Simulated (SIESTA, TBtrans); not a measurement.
**Transport through 2 layers of VN(001) between V(100) leads (relaxed at zero bias, lead layers held)**

Which level of theory is enough for the transmission of 2 layers of VN(001) between V(100) leads (relaxed at zero bias, lead layers held)? The current runs along the third cell vector; the first and last atoms are layers of the leads.

Method: PBE, numerical atomic orbitals (DZP), PseudoDojo norm-conserving files converted to PSML; other levels are named step by step, in the first sound run; inputs show where later runs differ, in SIESTA 5.4.2 and TBtrans 5.4.2.

### Step 1. The starting structure

The cell holds 20 atoms: 18 V and 2 N. Cell: a = 2.990 Å, b = 2.990 Å, c = 28.655 Å, α = 90.0°, β = 90.0°, γ = 90.0°. Regions: left electrode layer, 6 atoms (6 V); scattering region, 8 atoms (6 V and 2 N); right electrode layer, 6 atoms (6 V). The structure's axis is c.

### Step 2. Relaxing the channel

Contact distances set the coupling to the leads, so they are relaxed before any transport step; the lead layers are held so that they stay copies of the electrode cell.

RELAX.fdf reads:

```
SystemLabel RELAX
NumberOfAtoms 20
NumberOfSpecies 2
%block ChemicalSpeciesLabel
  1 23 V
  2 7 N
%endblock ChemicalSpeciesLabel
LatticeConstant 1.0 Ang
%block LatticeVectors
  2.990000 0.000000 0.000000
  0.000000 2.990000 0.000000
  0.000000 0.000000 28.655000
%endblock LatticeVectors
AtomicCoordinatesFormat Ang
%block AtomicCoordinatesAndAtomicSpecies
  0.000000 0.000000 0.747500 1
  1.495000 1.495000 2.242500 1
  0.000000 0.000000 3.737500 1
  1.495000 1.495000 5.232500 1
  0.000000 0.000000 6.727500 1
  1.495000 1.495000 8.222500 1
  0.000000 0.000000 9.717500 1
  1.495000 1.495000 11.212500 1
  1.495000 1.495000 13.312500 2
  0.000000 0.000000 13.312500 1
  0.000000 0.000000 15.342500 2
  1.495000 1.495000 15.342500 1
  0.000000 0.000000 17.442500 1
  1.495000 1.495000 18.937500 1
  0.000000 0.000000 20.432500 1
  1.495000 1.495000 21.927500 1
  0.000000 0.000000 23.422500 1
  1.495000 1.495000 24.917500 1
  0.000000 0.000000 26.412500 1
  1.495000 1.495000 27.907500 1
%endblock AtomicCoordinatesAndAtomicSpecies
XC.Functional GGA
XC.Authors PBE
PAO.BasisSize DZP
PAO.EnergyShift 0.01 Ry
PAO.SplitNorm 0.15
Mesh.Cutoff 200 Ry
ElectronicTemperature 1200 K
Spin non-polarized
MaxSCFIterations 100
SCF.MustConverge false
SCF.DM.Tolerance 0.001
SCF.H.Tolerance 0.01 eV
SCF.Mixer.Method Pulay
SCF.Mixer.Weight 0.1
SCF.Mixer.History 8
WriteMullikenPop 1
%block kgrid.MonkhorstPack
  4 0 0 0.0
  0 4 0 0.0
  0 0 1 0.0
%endblock kgrid.MonkhorstPack
Diag.ParallelOverK true
MD.TypeOfRun Broyden
MD.Steps 14
MD.MaxForceTol 0.1 eV/Ang
MD.MaxDispl 0.15 Ang
Geometry.Must.Converge false
WriteForces true
WriteMDXmol true
%block Geometry.Constraints
  atom [1 -- 6]
  atom [15 -- 20]
%endblock Geometry.Constraints
```

Command:

```bash
> OMP_NUM_THREADS=1 mpirun -n 4 siesta RELAX.fdf > relax.out
```

What it wrote:

```text
[set-up: chosen lines alone; mixer, timer, moment and ruler lines and repeats of a warning are left out throughout]
                           *  WELCOME TO SIESTA  *
reinit: Reading from file RELAX.fdf
reinit: System Label: RELAX
Semicore shell(s) with  8 electrons included in the valence for V
%block PAO.Basis                 # Define Basis set
# WARNING: This information might be incomplete!
V                     5                    # Species label, number of l-shells
 n=3   0   1                         # n, l, Nzeta
   2.705
   1.000
 n=4   0   2                         # n, l, Nzeta
   7.341      5.463
   1.000      1.000
 n=3   1   1                         # n, l, Nzeta
   3.021
   1.000
 n=4   1   1                         # n, l, Nzeta
   7.341
   1.000
 n=3   2   2                         # n, l, Nzeta
   4.839      3.154
   1.000      1.000
N                     2                    # Species label, number of l-shells
 n=2   0   2                         # n, l, Nzeta
   3.944      2.617
   1.000      1.000
 n=2   1   2 P   1                   # n, l, Nzeta, Polarization, NzetaPol
   4.781      3.167
   1.000      1.000
%endblock PAO.Basis
siesta: System type = bulk
initatomlists: Number of atoms, orbitals, and projectors:     20   368   340
redata: Spin configuration                          = none
redata: Mesh Cutoff                                 =   200.0000 Ry
redata: Max. number of SCF Iter                     =      100
Total number of electrons:   244.000000
siesta: k-grid: Number of k-points = 11
  [ 1 -- 6 ]
  [ 15 -- 20 ]
                        Begin Broyden opt. move =      0
Attempting to read DM from file... Failed...
InitMesh: MESH = 30 x 30 x 250 = 225000
InitMesh: Mesh cutoff (required, used) =   200.000   210.369 Ry
[...]
iscf     Eharris(eV)        E_KS(eV)     FreeEng(eV)     dDmax    Ef(eV) dHmax(eV)
   scf:    1   -34883.742183   -36153.371930   -36153.847302  1.511113 -4.922113205.567430
   scf:    2   231720.761142    48611.529650    48611.348888  9.623144 -6.798285**********
   scf:    3   -45660.924783   -35636.663575   -35637.683681  9.393145 -5.110728241.827710
   scf:    4   -36046.122642   -36386.994003   -36387.889974  1.356740 -5.159311155.569271
   scf:    5   -36767.862334   -36657.399609   -36658.225973  0.262645 -5.263954 44.378192
   scf:    6   -36334.516109   -36606.048510   -36606.711754  0.340045 -5.579159 74.484176
   scf:    7   -36181.827207   -36570.408044   -36571.490317  0.393281 -6.202596 96.984140
   scf:    8   -36720.624893   -36659.499146   -36660.540943  0.163172 -6.211792 49.770740
   scf:    9   -36514.598739   -36665.462597   -36666.266443  0.362940 -6.177138 58.831811
   scf:   10   -36707.474246   -36692.644546   -36693.519330  0.097091 -6.199848 31.727147
   scf:   11   -36709.535619   -36705.314612   -36706.240848  0.034594 -6.265272 10.883815
   scf:   12   -36706.159100   -36705.896728   -36706.834926  0.019444 -6.291735  9.438288
[... 240 or more further cycles, with the geometry moves between them ...]
   scf:   15   -36707.274972   -36707.275016   -36708.214545  0.000290 -6.324946  0.079638
   scf:   16   -36707.274632   -36707.274892   -36708.214553  0.000401 -6.324867  0.070488
   scf:   17   -36707.274752   -36707.274923   -36708.214517  0.000360 -6.325042  0.072245
   scf:   18   -36707.274616   -36707.274889   -36708.214544  0.000380 -6.324984  0.064720
   scf:   19   -36707.274921   -36707.274990   -36708.214593  0.000360 -6.324683  0.024319
   scf:   20   -36707.274980   -36707.275000   -36708.214637  0.000302 -6.324899  0.010373
   scf:   21   -36707.275023   -36707.275020   -36708.214638  0.000182 -6.324883  0.019369
   scf:   22   -36707.274756   -36707.274912   -36708.214633  0.000251 -6.324980  0.035778
   scf:   23   -36707.274935   -36707.274964   -36708.214609  0.000220 -6.324955  0.055220
   scf:   24   -36707.274940   -36707.274981   -36708.214644  0.000116 -6.324956  0.012295
   scf:   25   -36707.275040   -36707.275017   -36708.214653  0.000133 -6.324972  0.010480
   scf:   26   -36707.274972   -36707.274997   -36708.214654  0.000063 -6.325004  0.009269
SCF Convergence by DM+H criterion
max |DM_out - DM_in|         :     0.0000631035
max |H_out - H_in|      (eV) :     0.0092688889
SCF cycle converged after 26 iterations
[...]
siesta: E_KS(eV) =           -36707.2750
[...]
Max    0.022027    constrained
[...]
outcoor: Relaxed atomic coordinates (Ang):
[...]
siesta: Final energy (eV):
siesta:  Band Struct. =   -8169.588352
siesta:       Kinetic =   15317.065642
siesta:       Hartree =    7422.118976
siesta:         Edftu =       0.000000
siesta:       Eso     =       0.000000
siesta:    Ext. field =       0.000000
siesta:         Exch. =   -5410.392677
siesta:         Corr. =    -360.176134
siesta:     Bulk bias =       0.000000
siesta:   Exch.-corr. =   -5770.568811
siesta:  Ion-electron =  -32491.130847
siesta:       Ion-ion =  -21184.759957
siesta:       Ekinion =       0.000000
siesta: D3 dispersion =       0.000000
siesta:         Total =  -36707.274997
siesta:         Fermi =      -6.325004
siesta: Atomic forces (eV/Ang):
siesta:      1    0.000000    0.000000   -0.034475
siesta:      2   -0.000000   -0.000000    0.019834
siesta:      3   -0.000000   -0.000000   -0.042852
siesta:      4    0.000000    0.000000    0.046641
siesta:      5    0.000000    0.000000    0.099882
siesta:      6   -0.000000   -0.000000    0.593091
siesta:      7    0.000001   -0.000000   -0.016224
siesta:      8   -0.000000   -0.000001   -0.002669
siesta:      9   -0.000001   -0.000001   -0.021485
siesta:     10    0.000001    0.000001   -0.014251
siesta:     11    0.000000    0.000001    0.022027
siesta:     12   -0.000000   -0.000001    0.014228
siesta:     13    0.000000    0.000000   -0.003829
siesta:     14   -0.000000   -0.000000    0.018971
siesta:     15    0.000000    0.000000   -0.591194
siesta:     16   -0.000000    0.000000   -0.096933
siesta:     17   -0.000000    0.000000   -0.044475
siesta:     18    0.000000    0.000000    0.043232
siesta:     19    0.000000   -0.000000   -0.021822
siesta:     20    0.000000   -0.000000    0.031183
siesta: ----------------------------------------
siesta:    Tot    0.000001   -0.000000   -0.001120
[...]
WARNING: BASIS_ENTHALPY and BASIS_HARRIS_ENTHALPY files are deprecated. They will be removed in future releases.
[...]
Mulliken Atomic Populations:
Atom #   charge [q] valence [e]  Species
     1     0.000526   12.999474  V
     2    -0.000623   13.000623  V
     3     0.001397   12.998603  V
     4    -0.000855   13.000855  V
     5    -0.008135   13.008135  V
     6     0.011034   12.988966  V
     7    -0.017349   13.017349  V
     8     0.196078   12.803922  V
     9    -0.842624    5.842624  N
    10     0.660497   12.339503  V
    11    -0.842645    5.842645  N
    12     0.660460   12.339540  V
    13     0.195937   12.804063  V
    14    -0.017555   13.017555  V
    15     0.010902   12.989098  V
    16    -0.008137   13.008137  V
    17    -0.000702   13.000702  V
    18     0.001629   12.998371  V
    19    -0.000434   13.000434  V
    20     0.000599   12.999401  V
--------------------
 Total    -0.000000
[...]
Job completed
Job completed
```

Run time: 8.7 min. Hardware: 4 MPI ranks of Intel Xeon Platinum 8375C at 2.90GHz (Ice Lake), shared host; peak memory 1.1 GiB.

The steps of the relaxation:

```csv
step,energy less that of the first step (eV)
1,0.0000
2,-0.0963
3,-0.2314
4,-0.1241
5,-0.2597
6,-0.2565
7,-0.2646
8,-0.2644
```

The atoms that moved most (Å):

```csv
atom,dx,dy,dz,length
V8,0.000,0.000,0.086,0.086
V13,0.000,0.000,-0.086,0.086
V14,0.000,0.000,-0.083,0.083
V7,0.000,0.000,0.083,0.083
V12,0.000,0.000,-0.071,0.071
V10,0.000,0.000,0.071,0.071
N9,0.000,0.000,-0.063,0.063
N11,0.000,0.000,0.063,0.063
```

Final coordinates:

```xyz
20
Lattice="2.9900 0.0000 0.0000 0.0000 2.9900 0.0000 0.0000 0.0000 28.6550" Properties=species:S:1:pos:R:3 pbc="T T T"
V     0.0000    0.0000    0.7475
V     1.4950    1.4950    2.2425
V     0.0000    0.0000    3.7375
V     1.4950    1.4950    5.2325
V     0.0000    0.0000    6.7275
V     1.4950    1.4950    8.2225
V     0.0000    0.0000    9.8001
V     1.4950    1.4950   11.2990
N     1.4950    1.4950   13.2493
V     0.0000    0.0000   13.3838
N     0.0000    0.0000   15.4054
V     1.4950    1.4950   15.2711
V     0.0000    0.0000   17.3561
V     1.4950    1.4950   18.8547
V     0.0000    0.0000   20.4325
V     1.4950    1.4950   21.9275
V     0.0000    0.0000   23.4225
V     1.4950    1.4950   24.9175
V     0.0000    0.0000   26.4125
V     1.4950    1.4950   27.9075
```

Numbers from this step:

```yaml
free_energy: -36708.2147 eV
fermi_energy: -6.325 eV
orbitals: 368
largest_force_component_on_a_free_atom: 0.02203 eV/Å
geometry_steps: 9
```

The path lists 8 of the run's 9 geometries; the energy of the last one is missing from the table. From the first geometry to the last the energy changes by -0.262 eV.

### Step 3. Bulk run of the lead

This step: PBE, numerical atomic orbitals (DZP), PseudoDojo norm-conserving files converted to PSML; periodic bulk run (SIESTA 5.4.2).

System of this step: principal layer of the lead. The cell holds 6 atoms: 6 V. Cell: a = 2.990 Å, b = 2.990 Å, c = 8.970 Å, α = 90.0°, β = 90.0°, γ = 90.0°. The structure's axis is c.

First the electrode alone: a periodic run of one principal layer, saved for the self-energies. Its Fermi level is the reference for all that follows.

ELEC.fdf reads:

```
SystemLabel ELEC
NumberOfAtoms 6
NumberOfSpecies 2
%block ChemicalSpeciesLabel
  1 23 V
  2 7 N
%endblock ChemicalSpeciesLabel
LatticeConstant 1.0 Ang
%block LatticeVectors
  2.990000 0.000000 0.000000
  0.000000 2.990000 0.000000
  0.000000 0.000000 8.970000
%endblock LatticeVectors
AtomicCoordinatesFormat Ang
%block AtomicCoordinatesAndAtomicSpecies
  0.000000 0.000000 0.747500 1
  1.495000 1.495000 2.242500 1
  0.000000 0.000000 3.737500 1
  1.495000 1.495000 5.232500 1
  0.000000 0.000000 6.727500 1
  1.495000 1.495000 8.222500 1
%endblock AtomicCoordinatesAndAtomicSpecies
XC.Functional GGA
XC.Authors PBE
PAO.BasisSize DZP
PAO.EnergyShift 0.01 Ry
PAO.SplitNorm 0.15
Mesh.Cutoff 300 Ry
ElectronicTemperature 300 K
Spin non-polarized
MaxSCFIterations 200
SCF.MustConverge true
SCF.DM.Tolerance 0.0001
SCF.H.Tolerance 0.001 eV
SCF.Mixer.Method Pulay
SCF.Mixer.Weight 0.05
SCF.Mixer.History 10
WriteMullikenPop 1
%block kgrid.MonkhorstPack
  10 0 0 0.0
  0 10 0 0.0
  0 0 12 0.0
%endblock kgrid.MonkhorstPack
Diag.ParallelOverK true
TS.HS.Save true
TS.DE.Save true
```

Command:

```bash
> OMP_NUM_THREADS=1 mpirun -n 4 siesta ELEC.fdf > periodic.lead.out
```

What it wrote:

```text
[set-up: chosen lines alone; mixer, timer, moment and ruler lines and repeats of a warning are left out throughout]
                           *  WELCOME TO SIESTA  *
reinit: Reading from file ELEC.fdf
reinit: System Label: ELEC
Semicore shell(s) with  8 electrons included in the valence for V
%block PAO.Basis                 # Define Basis set
# WARNING: This information might be incomplete!
V                     5                    # Species label, number of l-shells
 n=3   0   1                         # n, l, Nzeta
   2.705
   1.000
 n=4   0   2                         # n, l, Nzeta
   7.341      5.463
   1.000      1.000
 n=3   1   1                         # n, l, Nzeta
   3.021
   1.000
 n=4   1   1                         # n, l, Nzeta
   7.341
   1.000
 n=3   2   2                         # n, l, Nzeta
   4.839      3.154
   1.000      1.000
N                     2                    # Species label, number of l-shells
 n=2   0   2                         # n, l, Nzeta
   3.944      2.617
   1.000      1.000
 n=2   1   2 P   1                   # n, l, Nzeta, Polarization, NzetaPol
   4.781      3.167
   1.000      1.000
%endblock PAO.Basis
siesta: System type = bulk
initatomlists: Number of atoms, orbitals, and projectors:      6   114   108
redata: Spin configuration                          = none
redata: Mesh Cutoff                                 =   300.0000 Ry
redata: Max. number of SCF Iter                     =      200
Total number of electrons:    78.000000
siesta: k-grid: Number of k-points = 660
Attempting to read DM from file... Failed...
InitMesh: MESH = 32 x 32 x 96 = 98304
InitMesh: Mesh cutoff (required, used) =   300.000   316.563 Ry
[...]
iscf     Eharris(eV)        E_KS(eV)     FreeEng(eV)     dDmax    Ef(eV) dHmax(eV)
   scf:    1   -11959.954222   -12036.269662   -12036.288496  1.303927 -5.269869  7.594590
   scf:    2   -12040.574528   -12038.461755   -12038.480502  0.026254 -5.426381  6.708131
   scf:    3   -12049.135492   -12046.202257   -12046.229291  0.187961 -6.685976  0.128820
   scf:    4   -12046.207005   -12046.207842   -12046.234335  0.006885 -6.641544  0.111483
   scf:    5   -12046.210424   -12046.209485   -12046.236016  0.011800 -6.669120  0.005118
   scf:    6   -12046.209676   -12046.209600   -12046.236062  0.001304 -6.667695  0.010357
   scf:    7   -12046.209608   -12046.209605   -12046.236071  0.000438 -6.670800  0.003048
   scf:    8   -12046.209603   -12046.209604   -12046.236072  0.000046 -6.671212  0.001806
   scf:    9   -12046.209602   -12046.209603   -12046.236072  0.000023 -6.671455  0.001036
mix: Pulay -- inversion failed, > SVD [rank/size] 4 / 8
   scf:   10   -12046.209603   -12046.209603   -12046.236072  0.000048 -6.671125  0.001742
   scf:   11   -12046.209603   -12046.209603   -12046.236072  0.000009 -6.671073  0.001836
   scf:   12   -12046.209600   -12046.209601   -12046.236072  0.000049 -6.671499  0.000579
SCF Convergence by DM+H criterion
max |DM_out - DM_in|         :     0.0000487982
max |H_out - H_in|      (eV) :     0.0005793647
SCF cycle converged after 12 iterations
[...]
siesta: E_KS(eV) =           -12046.2096
[...]
Max    0.000000    constrained
[...]
siesta: Final energy (eV):
siesta:  Band Struct. =   -2677.862416
siesta:       Kinetic =    4985.188847
siesta:       Hartree =    2337.884969
siesta:         Edftu =       0.000000
siesta:       Eso     =       0.000000
siesta:    Ext. field =       0.000000
siesta:         Exch. =   -1753.594208
siesta:         Corr. =    -116.062085
siesta:     Bulk bias =       0.000000
siesta:   Exch.-corr. =   -1869.656294
siesta:  Ion-electron =  -10451.707264
siesta:       Ion-ion =   -7047.919859
siesta:       Ekinion =       0.000000
siesta: D3 dispersion =       0.000000
siesta:         Total =  -12046.209601
siesta:         Fermi =      -6.671499
[...]
WARNING: BASIS_ENTHALPY and BASIS_HARRIS_ENTHALPY files are deprecated. They will be removed in future releases.
[...]
Mulliken Atomic Populations:
Atom #   charge [q] valence [e]  Species
     1    -0.000000   13.000000  V
     2    -0.000000   13.000000  V
     3    -0.000000   13.000000  V
     4     0.000000   13.000000  V
     5     0.000000   13.000000  V
     6     0.000000   13.000000  V
--------------------
 Total     0.000000
[...]
Job completed
Job completed
```

Run time: 31 s. Hardware: 4 MPI ranks; peak memory 0.79 GiB.

This step gave:

| Quantity | Value |
| --- | --- |
| free energy | -12046.2361 eV |
| Fermi energy | -6.671 eV |
| orbitals | 114 |
| largest coupling past the next principal layer | 0 eV |

SIESTA lists orbital radii in bohr. The longest on the lead's atoms, 7.34 bohr, is 3.88 Å, so two such orbitals overlap up to 7.77 Å; the nearest atoms of layers two apart are 10.68 Å apart. The projectors of the pseudopotentials let the Hamiltonian reach a little farther than the overlap.

A principal layer may touch only the next one. The stored Hamiltonian has no element past the next layer.

(Part 1 of 3 ends here.)

[Logs are printed without paths, hosts, clocks, repeated set-up lines and the standing remarks that a program may print on its own settings, such as how far it seeks lower states.]

[Hosts, paths, dates, database ids (printed as entryN), source tags and the programs' standing remarks are cut or masked in the printed files.]

[The hand estimate by Mott's formula is printed only where it lies within 25 % of the full integral.]
